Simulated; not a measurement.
# Pt(111) film of 3 layers: lattice stability ahead of a resistivity run, part 2 of 3

The plan: relax Pt(111) film of 3 layers, check its phonons, and, if the lattice is stable, compute its Eliashberg function and ρ(T).

DFT PBE, scalar-relativistic, plane waves, PAW.

So far: Set-up; Relaxing cell and atoms.

## (3) Tight relaxation

No force is left; the cell is relaxed once more with another smearing and tight thresholds.

input.yaml

```yaml
crystal:
  lattice:
    - [2.7037880253, 0.0, 0.0]
    - [-1.3518940126, 2.3415491163, 0.0]
    - [0.0, 0.0, 32.8528545601]
  atoms:
    - { symbol: Pt, position: [0.0, 0.0, 0.1627928721] }
    - { symbol: Pt, position: [0.3333333333, 0.6666666667, 0.2363026015] }
    - { symbol: Pt, position: [0.6666666667, 0.3333333333, 0.309812331] }
  periodic: [true, true, false]
kpoints:
  mp_grid: { grid: [12, 12, 1] }
hamiltonian:
  xc: pbe
scf:
  occupations: { method: methfessel_paxton, width: 0.2 }
output:
  forces: true
  stress: true
  eigenvalues: true
  write_density: true
  write_potential: true
  elf: true
  volumetric_format: npy
relax:
  adjacent_minimum: "off"
  f_tol: 0.001
  max_steps: 60
  cell: { stress_2d_tol: 0.002 }
```

On the command line:

```console
dft run input.yaml --threads 4 --pin off --max-ram 16384MiB --backend cpu --events-out ev --progress --plain --runs-dir out
```

Numbers of over 12 decimals in the logs are rounded to 6 here.

Output:

```text
[the first part of the log is left out]
  E_vxc        = -906.157366  (∫ρ·V_xc dr)
  E_paw        = -28362.280410  (= ΣΔE_a)
  E_vpaw       = -866.254314  (= ΣTr[D̂ρ^β])
  E_aug_tail   = 0.000573  (compensation charges beyond the density's cutoff)
  E_ewald      = 115513.218257
  E_smearing   = 0.005164  (= −TS)
  E_closure    = 0.000000  (closes the sum)
  Σ components = -37567.927485   (vs F -37567.927485, Δ=0.00e0)
--- Forces (eV/Å), atoms counted from 1 ---
  atom   1  Pt     0.00000000     0.00000000    -0.00013946
  atom   2  Pt    -0.00000000     0.00000000     0.00000000
  atom   3  Pt    -0.00000000    -0.00000000     0.00013946
  max |Σ_I F_I| component: 9.25e-18 eV/Å
--- 2D stress c σ (N/m, compression-positive) ---
       -0.000448      -0.000000      -0.000000
        0.000000      -0.000448      -0.000000
       -0.000000      -0.000000      -0.000000
  P = ½ c Tr σ = -0.0004 N/m
--- Band table (eV; the first three rows and the last of 19) ---
[...]
--- Relaxed structure (4 steps of the walk, 3 accepted, 1 SCFs on fresh bases) ---
[...]
cell:  # Å, volume = 207.9403 Å³
    - [2.703445, -2.8863898072351306e-11, 0]
    - [-1.351722, 2.341252, 0]
    - [0, 0, 32.8528545601]
  atoms:
    - { symbol: Pt, position: [0, 0, 0.162796] }
    - { symbol: Pt, position: [0.333333, 0.666667, 0.236303] }
    - { symbol: Pt, position: [0.666667, 0.333333, 0.309810] }
```

Wall time 14 s (4 threads of Arm Neoverse V1, shared host); peak memory 0.57 GiB; 55 s of CPU time.

Little changed from the start: no atom moved by 0.005 Å and no cell edge by 0.1 %.

Electrostatic potential energy in the ca plane at fractional y = 0.000, with atoms of Pt within 0.2 Å of it. With pseudopotentials it is smooth inside the atoms' cores, unlike the true potential.

Ten even steps from '0' (-62 eV) to '9' (0 eV), each cell a mean:
```
99999999999961000689988999998999999999999999
99999999999984113799878899887899999999999999
99999999999997667898756899865689999999999999
99999999999999888998534788743589999999999999
99999999999998778998645788754689999999999999
99999999999986325898767899877789999999999999
99999999999972001689888999988899999999999999
99999999999950000589999999999999999999999999
```
Columns run along c (16.0 Å, from fractional 0.00 to 0.49 of the cell; values clipped at the 3rd and 97th percentile), rows up along a (2.7 Å). Atoms in or near the plane, at fractional coordinates: Pt at (0.16, 0.00).

ELF in the ca plane at fractional y = 0.000, with atoms of Pt within 0.2 Å of it. It is the smooth field of the valence electrons, not physical close to the nuclei.

Values, 5 rows by 16 columns, each cell a mean:
```
0.00 0.00 0.01 0.11 0.38 0.65 0.34 0.24 0.21 0.19 0.28 0.20 0.04 0.00 0.00 0.00
0.00 0.00 0.01 0.08 0.27 0.37 0.25 0.32 0.29 0.26 0.35 0.23 0.05 0.00 0.00 0.00
0.00 0.00 0.01 0.07 0.24 0.29 0.22 0.39 0.33 0.29 0.42 0.25 0.06 0.00 0.00 0.00
0.00 0.00 0.01 0.09 0.31 0.48 0.28 0.28 0.26 0.23 0.30 0.22 0.05 0.00 0.00 0.00
0.00 0.00 0.01 0.12 0.41 0.67 0.37 0.24 0.20 0.17 0.28 0.19 0.04 0.00 0.00 0.00
```
Columns run along c (16.0 Å, from fractional 0.00 to 0.49 of the cell), rows up along a (2.7 Å). Atoms in or near the plane, at fractional coordinates: Pt at (0.16, 0.00).

Valence density in the ca plane at fractional y = 0.000, with atoms of Pt within 0.2 Å of it. It is the smooth field of the valence electrons, not physical close to the nuclei.

Ten steps, logarithmic in the rise over the least value, from '0' (0 e/Å³) to '9' (11 e/Å³), each cell a mean:
```
00000000000258998532232211223221000000000000
00000000000136886422343322234321000000000000
00000000000124554323455322355431000000000000
00000000000122333223566433456532000000000000
00000000000123443223565433456532000000000000
00000000000135675323444322344421000000000000
00000000000247997532333222233321000000000000
00000000000258998532222211222221000000000000
```
Columns run along c (16.0 Å, from fractional 0.00 to 0.49 of the cell), rows up along a (2.7 Å). Atoms in or near the plane, at fractional coordinates: Pt at (0.16, 0.00).

## (4) Phonons by linear response: q 2×2×1, k 6×6×1

Before any scattering is computed, the phonons show whether the structure is a minimum.

input.yaml

```yaml
crystal:
  lattice:
    - [2.7034446818, 0.0, 0.0]
    - [-1.3517223409, 2.3412517722, 0.0]
    - [0.0, 0.0, 32.8528545601]
  atoms:
    - { symbol: Pt, position: [0.0, 0.0, 0.1627956174] }
    - { symbol: Pt, position: [0.3333333333, 0.6666666667, 0.2363026015] }
    - { symbol: Pt, position: [0.6666666667, 0.3333333333, 0.3098095857] }
  periodic: [true, true, false]
kpoints:
  mp_grid: { grid: [6, 6, 1] }
hamiltonian:
  xc: pbe
scf:
  occupations: { method: methfessel_paxton, width: 0.2 }
output:
  eigenvalues: true
phonons:
  method: dfpt
  qmesh: [2, 2, 1]
  temperatures: { t_max: 1000, t_step: 50 }
  qpath:
    path:
      - [0.0, 0.0, 0.0]
      - [0.5, 0.0, 0.0]
      - [0.33333333, 0.33333333, 0.0]
      - [0.0, 0.0, 0.0]
    npoints: 10
```

Output:

```text
Warning: crystal.symmetry: narrowed to the stabiliser of the run's FFT grids — unitary ops 12 → 6. A phonons.method: dfpt run fills in the rows of the dynamical matrix that it does not solve by its symmetry operations, which is exact only for operations that map its FFT grids onto themselves: filled in by any other, the frequencies could depend on the order in which like atoms are typed, or, by more than the grids' own error, on where the crystal sits among the grids' points. Excluded: 6 operations. The run can therefore solve more perturbations, solve them on more k-points, or both, and cost more. [rest of the remark cut]
[...]
Crystal: 3 atoms, lattice volume = 207.940 Å³
Basis set: ecut = 420 eV, 4135 PW (Γ), exchange–correlation on 40×40×450 points (8 copies of the dense FFT grid, shifted against one another)
Bands: 33, of which v1, the nominal top of the filled ones, is band 27 counted from 1 (26 counted from 0)
Symmetry: 12 space group operations
k-points: 7 of 36 (irreducible under 6 space group operations, time reversal used)
[...]
SCF iter   1: F=—  HF=-37567.945674 eV  |F-HF|=—  |Δ(HF+E_count)|=         —  Δρ=9.73e-3  dr2=1.44e-1  ethr=1.77e-3  ⟨swp⟩=12.3  Hψ=1639  notcnv=0
[...]
SCF iter  16: F=-37567.932583 eV  HF=-37567.932583 eV  |F-HF|=3.06e-10  |Δ(HF+E_count)|=  7.28e-11  S|Δr|=    0.00e0  Δρ=2.24e-8  dr2=9.61e-13  ethr=1.00e-12  ⟨swp⟩=17.6  Hψ=2026  notcnv=0
SCF 1 converged in 16 iterations: F = -37567.932583 eV  dr2 = 9.61e-13
[...]
phonons: the bands overlap, so this run is a metal and interpolates without the dipole-dipole term. If the crystal is really an insulator or semiconductor, its LO-TO splitting is missing
NSCF: frozen V_eff on 7 k-points
WARN: eigensolver did not converge (k=2): 1 band(s) unlocked after 2 eigensolves, warm-restarted (20 sweeps on the last) at ethr=2.64e-12 eV (storage-precision floor; scheduled 1.00e-12 eV) (lowest unlocked band 32, counted from 0; max residual 5.23e-5 eV among the unlocked bands, 5.23e-5 eV over every band; other slots of this pass that fall short are told together in one closing line; warning suppressed until the next SCF loop or pass starts)
WARN: eigensolver did not converge in 3 slots of this pass, the one above among them; of largest residual over every band (k=2): 1 band(s) unlocked (lowest unlocked band 32, counted from 0; max residual 5.23e-5 eV among the unlocked bands, 5.23e-5 eV over every band); of lowest unlocked band (k=2): band 32
[...]
DFPT response loops at q = (0, 0, 0) (fractional): preconditioner auto → none (partly filled bands, converged f_vac=0.734); β = 0.50; Broyden in place of MSR1
[...]
SCF converged after 16 iterations
Stability not checked: this state was not tested for a lower state beside it, because cold or Methfessel-Paxton smearing, or corrected tetrahedra, fill the levels in a way that the test cannot read (fill_not_monotonic; see scf.lower_state_search)
Free energy (F): -37567.932583 eV
[...]
Internal energy: -37567.922095 eV  (E = F + TS)
E sigma→0 (E₀):  -37567.929961 eV
Entropy (-TS):   -0.010489 eV (-3.496 meV/atom)
Fermi energy:    -5.944540 eV
[...]
--- Band table (eV; the first three rows and the last of 7) ---
  k-point 0: bands = [... 23 lower, -6.9509, -6.9509, -6.7167, -6.2534, -6.2534, -5.8183, -5.8183, -5.3186, ... 2 higher]
  k-point 1: bands = [... 23 lower, -7.9525, -7.6904, -7.2221, -6.8170, -6.3827, -5.8439, -5.0007, -2.7174, ... 2 higher]
  k-point 2: bands = [... 23 lower, -6.9853, -6.3565, -6.2256, -6.1217, -6.0695, -5.8382, -3.6003, 0.2330, ... 2 higher]
  k-point 6: bands = [... 23 lower, -7.7793, -6.2997, -6.2997, -6.1640, -0.1649, 0.0759, 0.0759, 2.0184, ... 2 higher]
--- Phonons (Γ-DFPT): 6 representative perturbations + reference (Σ response iterations 31) ---
  ASR residual: 1.112e-4 → 0.000e0 eV/Å²; symmetrization residual: 4.807e-5 eV/Å²
  The last average, over the group as it would stand without the narrowing to the FFT grids, took up to 1.474e-5 eV/Å² of the zone centre's force constants
  ASR residual per site (eV/Å²): 9.94e-6 1.11e-4 1.96e-5
  Γ frequencies (cm⁻¹): 0.00 0.00 0.00 13.70 13.70 58.38 58.38 80.82 134.16
--- Phonons (arbitrary-q DFPT): 2 irreducible q on the 2×2×1 mesh ---
  q = [0.0000, 0.0000, 0.0000] (star 1, of the zone-centre solve; hermiticity 1.12e-5, symmetrization 1.37e-12, taken by the last average 1.71e-6): -0.00 -0.00 -0.00 13.70 13.70 58.38 58.38 80.82 134.16
  q = [0.0000, -0.5000, 0.0000] (star 3, 9 solved perturbations on 13 of 36 k-point pairs; hermiticity 2.78e-6, symmetrization 1.47e-6, taken by the last average 5.03e-7): 58.64 71.38 93.33 120.65 120.70 135.76 138.66 149.63 208.42
  sum rule: each row above includes the acoustic sum rule's correction from the zone centre's row sums; it moved no ω² by more than (0.39 cm⁻¹)²
  mesh force constants: q→R imaginary residual 1.09e-17; ASR residual 1.112e-4 → 0.000e0 eV/Å²; symmetrization residual 1.066e-14 eV/Å²
  interpolated dispersion: 31 rows × 9 modes
  density of states and harmonic sums: on the 26×26×1 q-mesh, interpolated from the force constants of a 2×2×1 supercell (no non-analytic term)
  largest difference from the sums on the solved wave vectors: F 9.79e-2 eV, S 1.58e-4 and C_V 5.97e-5 eV/K
  zero-point energy: 0.059888 eV/cell   skipped modes (ω ≤ 0): 8, of them read as no rigid motion or as one in doubt: 5 (5.325e-2 modes/cell left out, lowest -15.91 cm⁻¹)   left out of the sums: 6.41e-3 of the cell's modes: C_V's classical limit lies that fraction below 3 k_B per atom; for a crystal, a wire or a layer, F and S can be off by more, and a phonons.interpolated_qmesh denser along its periods is the remedy for the sampling
```

The job ended after 58 s (4 threads; peak memory 0.84 GiB; 3.5 min of CPU time).

This step gave:

```
zero point energy                                                              : 0.05989 eV/cell
share of imaginary modes in the plain interpolation between solved wavevectors : 0.0076
highest frequency, solved or plainly interpolated                              : 208.4 cm⁻¹
```

Solved on the 2×2×1 mesh alone; all other wavevectors are interpolated. Phonon branches along the path, in cm⁻¹:

```
  point  branch 1  branch 2  branch 3  branch 4  branch 5  branch 6  branch 7  branch 8  branch 9
      Γ         0         0         0        14        14        58        58        81       134
halfway        39        61        82        86        89        99       107       137       154
      M        59        71        93       121       121       136       139       150       208
halfway        63        70        95       126       126       136       149       158       203
      K        68        68        97       131       131       137       150       187       187
halfway        46        65        82        98        99       107       124       139       164
      Γ         0         0         0        14        14        58        58        81       134
```

The phonon branches as a text plot (rows in cm⁻¹):

```
    204 |               *************
    194 |                            ****  *******
    185 |             **                ***
    176 |           **                **   **     **
    166 |                           **       **     **
    157 |         **               *           ***
    148 |             ****************************    ***
    138 |*************    *********************   ***************
    129 |       **    ****        ****************
    120 |           ***************            *******   **
    110 |     **  ********                        *******
    101 |         ******              *******       **     **
     92 |   **  **********************       *******  *****
     82 |***  ******                                *****    ****
     73 |   ******        *******************         *******
     64 | **  ************     **********  ****************  ***
     54 |*    **      *********                   **     ****   *
     45 |   **      **                              **     **
     36 |   **    **                                  ***
     26 | **    **                                           ***
     17 |***  **                                         **     *
      8 |
     -2 |*                                                      *
    -11 | ****                                             *****
         Γ                   M           K                      Γ
```

The modes, Pt has structure finer than the step of the table below, so its rows give means over 10 cm⁻¹, whole bins alone (the curve runs from -25.3 to 224 cm⁻¹). Peaks (cm⁻¹: height): 64.2: 0.136, 94.0: 0.115, 122.2: 0.105, 134.8: 0.126, 147.3: 0.0918, 196.0: 0.0327.

Phonopy on the run's constants, 21x21x1 mesh, Gaussian sigma 2.0 cm⁻¹. Modes, Pt against wavenumber; means over each step:

```csv
wavenumber (cm⁻¹),"modes, Pt (1/cm⁻¹/cell)"
-20,0.00188
-10,0.00318
0,0.00244
10,0.00202
20,0.00823
30,0.0120
40,0.0180
50,0.0281
60,0.0992
70,0.0848
80,0.0351
90,0.0788
100,0.0575
110,0.0506
120,0.0880
130,0.0906
140,0.0837
150,0.0612
160,0.0140
170,0.0130
180,0.0127
190,0.0193
200,0.0276
210,0.00804
```

No LO-TO term; unit eigenvectors of the mass-weighted matrix. Modes at Γ:

| mode | frequency (cm⁻¹) | symmetry |
| --- | --- | --- |
| 1 | 0.0 | unnamed |
| 2 | 0.0 | unnamed |
| 3 | 0.0 | unnamed |
| 4 | 13.7 | Eg |
| 5 | 13.7 | Eg |
| 6 | 58.4 | Eu |
| 7 | 58.4 | Eu |
| 8 | 80.8 | A1g |
| 9 | 134.2 | A2u |

Displacements in mode 5 (13.7 cm⁻¹), the largest set to 1:
```
Pt1  0.81  1.00  0.00
Pt2  0.00  0.00  0.00
Pt3 -0.81 -1.00  0.00
```

Displacements in mode 9 (134.2 cm⁻¹), the largest set to 1:
```
Pt1  0.00  0.00 -0.50
Pt2  0.00  0.00  1.00
Pt3  0.00  0.00 -0.50
```

Among the solved wavevectors the lowest mode, translations apart, is 13.7 cm⁻¹, so these are real on this k mesh.

## (5) Resistivity: q 2×2×1, k 6×6×1, scattering 12×12×1

A first run on coarse meshes.

input.yaml: that of step 4 with these lines changed.

```diff
@@ -29 +29,5 @@
     npoints: 10
+  electrical_resistivity:
+    mesh: [12, 12, 1]
+    temperatures: [20.0, 50.0, 77.0, 100.0, 150.0, 200.0, 300.0, 400.0, 600.0, 800.0]
+  electron_occupations: "off"
```

Output:

```text
[the first part of the log is left out]
  E_local      = -250215.498914  (includes V_loc(G=0)·N_el)
  E_nonlocal   = 599.807692
  E_hartree    = 123769.866193
  E_xc         = -783.694829
  E_vxc        = -906.149119  (∫ρ·V_xc dr)
  E_paw        = -28362.189333  (= ΣΔE_a)
  E_vpaw       = -866.200551  (= ΣTr[D̂ρ^β])
  E_aug_tail   = 0.000572  (compensation charges beyond the density's cutoff)
  E_ewald      = 115513.218268
  E_smearing   = -0.010489  (= −TS)
  E_closure    = -0.000000  (closes the sum)
  Σ components = -37567.932583   (vs F -37567.932583, Δ=0.00e0)
--- Band table (eV; the first three rows and the last of 7) ---
  k-point 0: bands = ["-104.2148", "-103.8129", "-103.8128", "-58.4365", "-58.2211", "-58.2211", "-57.8949", "-57.8949", "-57.8943", "-57.8943", "-57.8270", "-57.8026", "-15.0078", "-13.5101", "-13.0360", "-9.9672", "-9.2555", "-9.2555", "-9.2533", "-8.8916", "-8.8916", "-8.8228", "-8.8228", "-6.9509", "-6.9509", "-6.7167", "-6.2534", "-6.2534", "-5.8183", "-5.8183", "-5.3186", "-0.3690", "-0.1025"]
  k-point 1: bands = ["-104.2067", "-103.8048", "-103.8047", "-58.4182", "-58.3430", "-58.2507", "-58.0146", "-58.0126", "-57.9242", "-57.9234", "-57.8099", "-57.7924", "-14.0092", "-12.5200", "-12.0824", "-10.0162", "-9.8052", "-9.6292", "-9.2520", "-9.0115", "-8.4756", "-8.2163", "-8.0268", "-7.9525", "-7.6904", "-7.2221", "-6.8170", "-6.3827", "-5.8439", "-5.0007", "-2.7174", "0.2490", "0.7074"]
  k-point 2: bands = ["-104.1906", "-103.7887", "-103.7887", "-58.5806", "-58.3925", "-58.3095", "-58.2505", "-58.2321", "-57.9824", "-57.9812", "-57.7784", "-57.7714", "-12.4765", "-11.9011", "-11.5527", "-11.0651", "-10.0349", "-9.4730", "-8.8016", "-8.0968", "-8.0908", "-7.6406", "-7.0257", "-6.9853", "-6.3565", "-6.2256", "-6.1217", "-6.0695", "-5.8382", "-3.6003", "0.2330", "2.0774", "3.0130"]
  k-point 6: bands = ["-104.1786", "-103.7766", "-103.7766", "-58.5568", "-58.5568", "-58.3694", "-58.2274", "-58.2254", "-58.2254", "-58.2014", "-57.7551", "-57.7551", "-10.6438", "-10.6438", "-10.6412", "-10.0724", "-10.0724", "-9.3092", "-8.8792", "-8.8792", "-8.8211", "-8.7756", "-7.7793", "-7.7793", "-6.2997", "-6.2997", "-6.1640", "-0.1649", "0.0759", "0.0759", "2.0184", "2.1100", "2.1100"]
--- Phonons (Γ-DFPT): 6 representative perturbations + reference (Σ response iterations 36) ---
  ASR residual: 5.036e-5 → 0.000e0 eV/Å²; symmetrization residual: 3.003e-7 eV/Å²
  The last average, over the group as it would stand without the narrowing to the FFT grids, took up to 5.502e-8 eV/Å² of the zone centre's force constants
  ASR residual per site (eV/Å²): 2.99e-5 5.04e-5 2.98e-5
  Γ frequencies (cm⁻¹): 0.00 0.00 0.00 13.70 13.70 58.38 58.38 80.83 134.16
--- Phonons (arbitrary-q DFPT): 2 irreducible q on the 2×2×1 mesh ---
  q = [0.0000, 0.0000, 0.0000] (star 1, of the zone-centre solve; hermiticity 6.98e-8, symmetrization 1.37e-12, taken by the last average 6.39e-9): -0.00 0.00 0.00 13.70 13.70 58.38 58.38 80.83 134.16
  q = [0.0000, -0.5000, 0.0000] (star 3, 9 solved perturbations on 13 of 36 k-point pairs; hermiticity 4.57e-6, symmetrization 3.73e-6, taken by the last average 2.37e-8): 58.64 71.38 93.33 120.65 120.70 135.76 138.66 149.63 208.42
  sum rule: each row above includes the acoustic sum rule's correction from the zone centre's row sums; it moved no ω² by more than (0.26 cm⁻¹)²
  mesh force constants: q→R imaginary residual 1.09e-17; ASR residual 5.036e-5 → 0.000e0 eV/Å²; symmetrization residual 1.066e-14 eV/Å²
  interpolated dispersion: 31 rows × 9 modes
  density of states and harmonic sums: on the 26×26×1 q-mesh, interpolated from the force constants of a 2×2×1 supercell (no non-analytic term)
  largest difference from the sums on the solved wave vectors: F 9.79e-2 eV, S 1.58e-4 and C_V 5.97e-5 eV/K
  zero-point energy: 0.059888 eV/cell   skipped modes (ω ≤ 0): 8, of them read as no rigid motion or as one in doubt: 5 (5.325e-2 modes/cell left out, lowest -15.91 cm⁻¹)   left out of the sums: 6.41e-3 of the cell's modes: C_V's classical limit lies that fraction below 3 k_B per atom; for a crystal, a wire or a layer, F and S can be off by more, and a phonons.interpolated_qmesh denser along its periods is the remedy for the sampling
Error: electrical resistivity: the mode of lowest frequency at the wavevector [0.0000, 0.0833, 0.0000] is imaginary, -15.20 cm⁻¹ (written negative): every mode at the wavevectors of the force constants' own supercell is real, and this one is interpolated between them; take force constants of more repeats (phonons.supercell, under dfpt phonons.qmesh), or, with a block electrical_resistivity or superconductivity, name a file of force constants under which the crystal is stable (phonons.electron_phonon_force_constants)
The harmonic force constants that this run solved are whole in <dir>
```

It took 55 s on 4 threads; peak memory 0.85 GiB.

The run ended with an error.

The program's message: “electrical resistivity: the mode of lowest frequency at the wavevector [0.0000, 0.0833, 0.0000] is imaginary, -15.20 cm⁻¹ (written negative): every mode at the wavevectors of the force constants' own …”

The run stops because a mode is imaginary on the scattering mesh, where no scattering rate is defined; denser k meshes, other smearings and, between solved wavevectors, finer q meshes show whether the instability is real.

[end of part 2 of 3]

[Logs are printed without paths, hosts, clocks, repeated set-up lines and the standing remarks that a program may print on its own settings, such as how far it seeks lower states.]

[Hosts, paths, dates, database ids (printed as entryN), source tags and the programs' standing remarks are cut or masked in the printed files.]
